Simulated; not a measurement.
# Barriers and T(E) in SiC/NbC, part 2 of 5

Aim: where the metal's Fermi level sits in the semiconductor's gap in SiC/NbC, and what the stack passes. The semiconductor is SiC zinc blende(111), undoped, with its far face capped by hydrogen, and the metal is NbC rock salt(111), with SiC wurtzite(0001) between them (whole bilayers). After relaxation the nearest pair at the metal is C–Si at 1.86 Å, along the normal. The common net has a side of 3.097 Å, which strains the semiconductor by +0.0 %, the layer between by +0.2 % and the metal by -2.7 %, against typed lattice constants near PBE's. The first steps treat the bulk crystals alone.

PBE DFT, plane waves, PAW files (the session's first sound run).

So far. Step 2 (The strained electrode, electrode SiC zinc blende(111)): Little changed from the start: no atom moved by 0.005 Å and no cell edge by 0.1 %.

### 4. Relaxation

System of this step: SiC/NbC. The cell holds 20 atoms: 10 C, 7 Si, 2 Nb and 1 H. Cell: a = 3.097 Å, b = 3.097 Å, c = 39.039 Å, α = 90.0°, β = 90.0°, γ = 120.0°. Vacuum lies along c.

The bonds at the contact set its dipole, and with it the barrier heights, so the interface is relaxed first in a short slab. The dipole correction removes the field between the unlike outer faces.

File input.yaml:

```yaml
crystal:
  lattice:
    - [3.097, 0.0, 0.0]
    - [-1.5485, 2.6820806755, 0.0]
    - [0.0, 0.0, 39.038805763]
  atoms:
    - { symbol: C, position: [0.0, 0.0, 0.2049243014] }
    - { symbol: Si, position: [0.33333333, 0.66666667, 0.2211188745] }
    - { symbol: C, position: [0.33333333, 0.66666667, 0.2697025936] }
    - { symbol: Si, position: [0.66666667, 0.33333333, 0.2858971667] }
    - { symbol: C, position: [0.66666667, 0.33333333, 0.3344808858] }
    - { symbol: Si, position: [0.0, 0.0, 0.3506754589] }
    - { symbol: C, position: [0.0, 0.0, 0.3998572912] }
    - { symbol: Si, position: [0.33333333, 0.66666667, 0.4158060656] }
    - { symbol: C, position: [0.33333333, 0.66666667, 0.4646897073] }
    - { symbol: Si, position: [0.0, 0.0, 0.4806384816] }
    - { symbol: C, position: [0.0, 0.0, 0.5295221233] }
    - { symbol: Si, position: [0.33333333, 0.66666667, 0.5454708977] }
    - { symbol: C, position: [0.33333333, 0.66666667, 0.5943545394] }
    - { symbol: Si, position: [0.0, 0.0, 0.6103033137] }
    - { symbol: C, position: [0.0, 0.0, 0.659485146] }
    - { symbol: Nb, position: [0.33333333, 0.66666667, 0.6933827842] }
    - { symbol: C, position: [0.66666667, 0.33333333, 0.7272804223] }
    - { symbol: Nb, position: [0.0, 0.0, 0.7611780604] }
    - { symbol: C, position: [0.33333333, 0.66666667, 0.7950756986] }
    - { symbol: H, position: [0.0, 0.0, 0.17674721] }
kpoints:
  mp_grid: { grid: [8, 8, 1] }
scf:
  occupations: { method: fermi_dirac, width: 0.1 }
  max_iter: 150
hamiltonian:
  xc: pbe
efield:
  axis: 3
  dipole_correction: true
relax:
  f_tol: 0.04
  max_steps: 60
output:
  forces: true
```

Started as:

```console
> dft run input.yaml --threads 4 --pin off --max-ram 16384MiB --backend cpu --events-out ev --progress --plain --runs-dir out
```

Numbers of over 12 decimals in the logs are rounded to 6 here.

The log of the run:

```text
[...]
Crystal: 20 atoms, lattice volume = 324.272 Å³
Basis set: ecut = 420 eV, 6311 PW (Γ), exchange–correlation on 48×48×540 points (8 copies of the dense FFT grid, shifted against one another)
Bands: 68, of which v1, the nominal top of the filled ones, is band 48 counted from 1 (47 counted from 0)
Symmetry: 6 space group operations
[...]
k-points: 10 of 64 (time reversal used)
[...]
SCF iter   1: F=—  HF=-16080.743786 eV  |F-HF|=—  |Δ(HF+E_count)|=         —  Δρ=4.80e-3  dr2=4.93e-1  ethr=1.77e-3  p=-0.193 e·Å  D=-1.07e-1 V/Å  ΔV_dip=4.20 eV  dr2_dipole=8.31e-4  V_vac-E_F(+/−)=6.59/2.40 eV  ⟨swp⟩=10.2  Hψ=4126  notcnv=0  defer=27
efield: sawtooth ramp at fractional position 0.9359 (placed from the atoms, in the widest stretch of the axis that holds none; the zero of the levels goes with the place), width 0.1000; the density the first Hamiltonian is built on has a dipole p = -0.193 e·Å; the dipole correction subtracts the counter field D = -1.07e-1 V/Å, which shifts the + side's vacuum level by +4.20 eV against the − side's; the planar-averaged density in the ramp window peaks in size at 1.2e-4 e/Å³
[...]
SCF iter   2: F=—  HF=-16081.438736 eV  |F-HF|=—  |Δ(HF+E_count)|=   6.95e-1  Δρ=1.82e-2  dr2=3.35e1  ethr=5.19e-4  p=-0.014 e·Å  D=-7.63e-3 V/Å  ΔV_dip=0.30 eV  dr2_dipole=4.50e1  V_vac-E_F(+/−)=6.42/6.12 eV  ⟨swp⟩=4.5  Hψ=1476  notcnv=0  defer=86  recentre
[...]
SCF iter  12: F=-16080.699111 eV  HF=-16080.699112 eV  |F-HF|=5.51e-7  |Δ(HF+E_count)|=   2.01e-6  Δρ=4.07e-5  dr2=6.23e-6  ethr=4.21e-8  p=-0.161 e·Å  D=-8.96e-2 V/Å  ΔV_dip=3.50 eV  dr2_dipole=1.02e-9  V_vac-E_F(+/−)=6.56/3.07 eV  ⟨swp⟩=4.7  Hψ=2170  notcnv=0
SCF 1 converged in 12 iterations: F = -16080.699111 eV  dr2 = 6.23e-6
[...]
relax step   1: F+E_penalty+E_count = -16080.69911114 eV  Δ(F+E_penalty+E_count) = +0.000e0 eV  max|allowed force component| = 2.288e0 eV/Å  Δτ_max = 0.0000 Å  (12 SCF iters, dr2 threshold 4.00e-5 eV, accepted)
[...]
SCF iter   1: F=—  HF=-16081.175640 eV  |F-HF|=—  |Δ(HF+E_count)|=         —  Δρ=1.14e-2  dr2=2.54e0  ethr=2.66e-3  p=-0.161 e·Å  D=-8.96e-2 V/Å  ΔV_dip=3.50 eV  dr2_dipole=3.87e-1  V_vac-E_F(+/−)=6.90/3.40 eV  ⟨swp⟩=1.0  Hψ=2311  notcnv=0  defer=77
efield: sawtooth ramp at fractional position 0.9359 (handed on by an earlier solve), width 0.1000; the density the first Hamiltonian is built on has a dipole p = -0.161 e·Å; the dipole correction subtracts the counter field D = -8.96e-2 V/Å, which shifts the + side's vacuum level by +3.50 eV against the − side's; the planar-averaged density in the ramp window peaks in size at 3.1e-6 e/Å³
[...]
SCF iter   2: F=—  HF=-16081.102205 eV  |F-HF|=—  |Δ(HF+E_count)|=   7.34e-2  Δρ=5.11e-3  dr2=4.22e-1  ethr=2.66e-3  p=-0.174 e·Å  D=-9.69e-2 V/Å  ΔV_dip=3.78 eV  dr2_dipole=4.63e-2  V_vac-E_F(+/−)=6.74/2.96 eV  ⟨swp⟩=3.2  Hψ=1394  notcnv=0  defer=81
[...]
SCF iter  12: F=-16081.037993 eV  HF=-16081.038016 eV  |F-HF|=2.33e-5  |Δ(HF+E_count)|=   1.04e-5  Δρ=4.27e-5  dr2=2.22e-5  ethr=1.05e-7  p=-0.164 e·Å  D=-9.15e-2 V/Å  ΔV_dip=3.57 eV  dr2_dipole=5.26e-6  V_vac-E_F(+/−)=6.80/3.23 eV  ⟨swp⟩=3.5  Hψ=2548  notcnv=0
SCF 2 converged in 12 iterations: F = -16081.037993 eV  dr2 = 2.22e-5
relax step   2: F+E_penalty+E_count = -16081.03799311 eV  Δ(F+E_penalty+E_count) = -3.389e-1 eV  max|allowed force component| = 5.753e-1 eV/Å  Δτ_max = 0.1946 Å  (12 SCF iters, dr2 threshold 1.00e-4 eV, accepted)
[...]
SCF iter  13: F=-16081.068953 eV  HF=-16081.068962 eV  |F-HF|=9.05e-6  |Δ(HF+E_count)|=   1.28e-6  Δρ=2.64e-5  dr2=8.50e-6  ethr=2.18e-8  p=-0.165 e·Å  D=-9.23e-2 V/Å  ΔV_dip=3.60 eV  dr2_dipole=2.65e-6  V_vac-E_F(+/−)=6.87/3.27 eV  ⟨swp⟩=3.6  Hψ=2515  notcnv=0
SCF 3 converged in 13 iterations: F = -16081.068953 eV  dr2 = 8.50e-6
relax step   3: F+E_penalty+E_count = -16081.06895291 eV  Δ(F+E_penalty+E_count) = -3.096e-2 eV  max|allowed force component| = 2.770e-1 eV/Å  Δτ_max = 0.0918 Å  (13 SCF iters, dr2 threshold 2.07e-5 eV, accepted)
[...]
relax step   4: F+E_penalty+E_count = -16081.06831808 eV  Δ(F+E_penalty+E_count) = +6.348e-4 eV  max|allowed force component| = 3.359e-1 eV/Å  Δτ_max = 0.0199 Å  (11 SCF iters, dr2 threshold 4.85e-6 eV, rejected (line search))
SCF iter   1: F=—  HF=-16081.072678 eV  |F-HF|=—  |Δ(HF+E_count)|=         —  Δρ=1.07e-3  dr2=1.54e-2  ethr=2.11e-4  p=-0.152 e·Å  D=-8.47e-2 V/Å  ΔV_dip=3.31 eV  dr2_dipole=6.28e-3  V_vac-E_F(+/−)=6.86/3.55 eV  ⟨swp⟩=2.2  Hψ=986  notcnv=0  defer=86
[...]
SCF iter  10: F=-16081.071190 eV  HF=-16081.071190 eV  |F-HF|=6.06e-9  |Δ(HF+E_count)|=   6.32e-8  Δρ=2.29e-6  dr2=4.51e-8  ethr=1.05e-10  p=-0.160 e·Å  D=-8.92e-2 V/Å  ΔV_dip=3.48 eV  dr2_dipole=1.09e-10  V_vac-E_F(+/−)=6.87/3.38 eV  ⟨swp⟩=4.5  Hψ=1860  notcnv=0
SCF 5 converged in 10 iterations: F = -16081.071190 eV  dr2 = 4.51e-8
relax step   5: F+E_penalty+E_count = -16081.07119036 eV  Δ(F+E_penalty+E_count) = -2.237e-3 eV  max|allowed force component| = 1.831e-2 eV/Å  Δτ_max = 0.0097 Å  (10 SCF iters, accepted)
SCF converged after 10 iterations
Free energy (F): -16081.071190 eV
[...]
Internal energy: -16080.963690 eV  (E = F + TS)
E sigma→0 (E₀):  -16081.017440 eV
Entropy (-TS):   -0.107500 eV (-5.375 meV/atom)
Fermi energy:    5.186963 eV
Dipole field:    D = -0.089202 V/Å  (p = -0.159853 e·Å, saw-weighted, corrected)
Work function:   Φ+ = 6.8660 eV   Φ− = 3.3836 eV
Levels:          The Fermi level and band energies are counted from a zero that moves with the ramp; work functions are not
[...]
--- Forces (eV/Å), atoms counted from 1 ---
  atom   1  C      0.00000000    -0.00000000     0.00589592
  atom   2  Si     0.00000000     0.00000000     0.00436906
  atom   3  C      0.00000000    -0.00000000     0.00525162
  atom   4  Si    -0.00000000     0.00000000     0.00302465
  atom   5  C      0.00000000    -0.00000000     0.00514584
  atom   6  Si     0.00000000     0.00000000     0.00419310
  atom   7  C      0.00000000    -0.00000000     0.00044761
  atom   8  Si     0.00000000     0.00000000     0.00342378
  atom   9  C     -0.00000000     0.00000000     0.00198885
  atom  10  Si     0.00000000    -0.00000000    -0.00377080
  atom  11  C      0.00000000    -0.00000000    -0.00018477
  atom  12  Si     0.00000000     0.00000000    -0.00948547
  atom  13  C      0.00000000     0.00000000    -0.00419853
  atom  14  Si     0.00000000    -0.00000000    -0.00417303
  atom  15  C      0.00000000     0.00000000    -0.01830558
  atom  16  Nb     0.00000000     0.00000000     0.01827097
  atom  17  C      0.00000000    -0.00000000    -0.00508601
  atom  18  Nb     0.00000000    -0.00000000     0.00039222
  atom  19  C      0.00000000    -0.00000000    -0.00407133
  atom  20  H      0.00000000     0.00000000    -0.00306599
  max |Σ_I F_I| component: 6.21e-5 eV/Å
--- Relaxed structure (5 steps of the walk, 4 accepted, 0 SCFs on fresh bases) ---
  F+E_penalty+E_count = -16081.07119036 eV   max|allowed force component| = 1.831e-2 eV/Å
  atoms:
    - { symbol: C, position: [-8.01807053869748e-17, 5.222953521445042e-17, 0.206561] }
    - { symbol: Si, position: [0.333333, 0.666667, 0.221837] }
    - { symbol: C, position: [0.333333, 0.666667, 0.270396] }
    - { symbol: Si, position: [0.666667, 0.333333, 0.286635] }
    - { symbol: C, position: [0.666667, 0.333333, 0.335226] }
    - { symbol: Si, position: [-8.18372722650775e-17, 5.175623039213538e-17, 0.351434] }
    - { symbol: C, position: [-8.293287021343295e-17, 5.144320240689095e-17, 0.400034] }
    - { symbol: Si, position: [0.333333, 0.666667, 0.416371] }
    - { symbol: C, position: [0.333333, 0.666667, 0.465107] }
    - { symbol: Si, position: [-8.177643976364079e-17, 5.17736111068315e-17, 0.481429] }
    - { symbol: C, position: [-8.206220472191428e-17, 5.1691963975896187e-17, 0.530161] }
    - { symbol: Si, position: [0.333333, 0.666667, 0.546554] }
    - { symbol: C, position: [0.333333, 0.666667, 0.595354] }
    - { symbol: Si, position: [-8.040298570368747e-17, 5.2166026552532193e-17, 0.611822] }
    - { symbol: C, position: [-8.308298098713104e-17, 5.1400313614404745e-17, 0.659583] }
    - { symbol: Nb, position: [0.333333, 0.666667, 0.691189] }
    - { symbol: C, position: [0.666667, 0.333333, 0.724251] }
    - { symbol: Nb, position: [-8.517336785016681e-17, 5.0803060224974864e-17, 0.760167] }
    - { symbol: C, position: [0.333333, 0.666667, 0.788248] }
    - { symbol: H, position: [-8.046579402987398e-17, 5.21480813164792e-17, 0.178233] }
```

Wall time 27 s (4 threads of Arm Neoverse V2, shared host); peak memory 0.84 GiB.

Step by step:

| step | energy less that of the first step (eV) | largest force component (eV/Å) |
| --- | --- | --- |
| 1 | 0.0000 | 2.2877 |
| 2 | -0.3389 | 0.5753 |
| 3 | -0.3698 | 0.2770 |
| 4 | -0.3692 | 0.3359 |
| 5 | -0.3721 | 0.0183 |

Relaxation step 4 was tried and not accepted.

The run keeps the 6 symmetry operations that it works with, so distortions that break them were not tested.

The atoms that moved most (Å):

| atom | dx | dy | dz | length |
| --- | --- | --- | --- | --- |
| C19 | 0.000 | 0.000 | -0.267 | 0.267 |
| C17 | 0.000 | 0.000 | -0.118 | 0.118 |
| Nb16 | 0.000 | 0.000 | -0.086 | 0.086 |
| C1 | 0.000 | 0.000 | 0.064 | 0.064 |
| Si14 | 0.000 | 0.000 | 0.059 | 0.059 |
| H20 | 0.000 | 0.000 | 0.058 | 0.058 |
| Si12 | 0.000 | 0.000 | 0.042 | 0.042 |
| Nb18 | 0.000 | 0.000 | -0.039 | 0.039 |

Numbers from this step:

* free energy: -16081.0712 eV
* Fermi energy: 5.187 eV
* work function, upper face: 6.866 eV
* work function, lower face: 3.384 eV
* dipole moment: -0.1599 e·Å
* dipole field: -0.08920 V/Å

The largest force component on a free atom ends at 0.018 eV/Å. The work functions of the outer faces are 3.38 and 6.87 eV.

[end of part 2 of 5]

[Logs are printed without paths, hosts, clocks, repeated set-up lines and the standing remarks that a program may print on its own settings, such as how far it seeks lower states.]

[Hosts, paths, dates, database ids (printed as entryN), source tags and the programs' standing remarks are cut or masked in the printed files.]
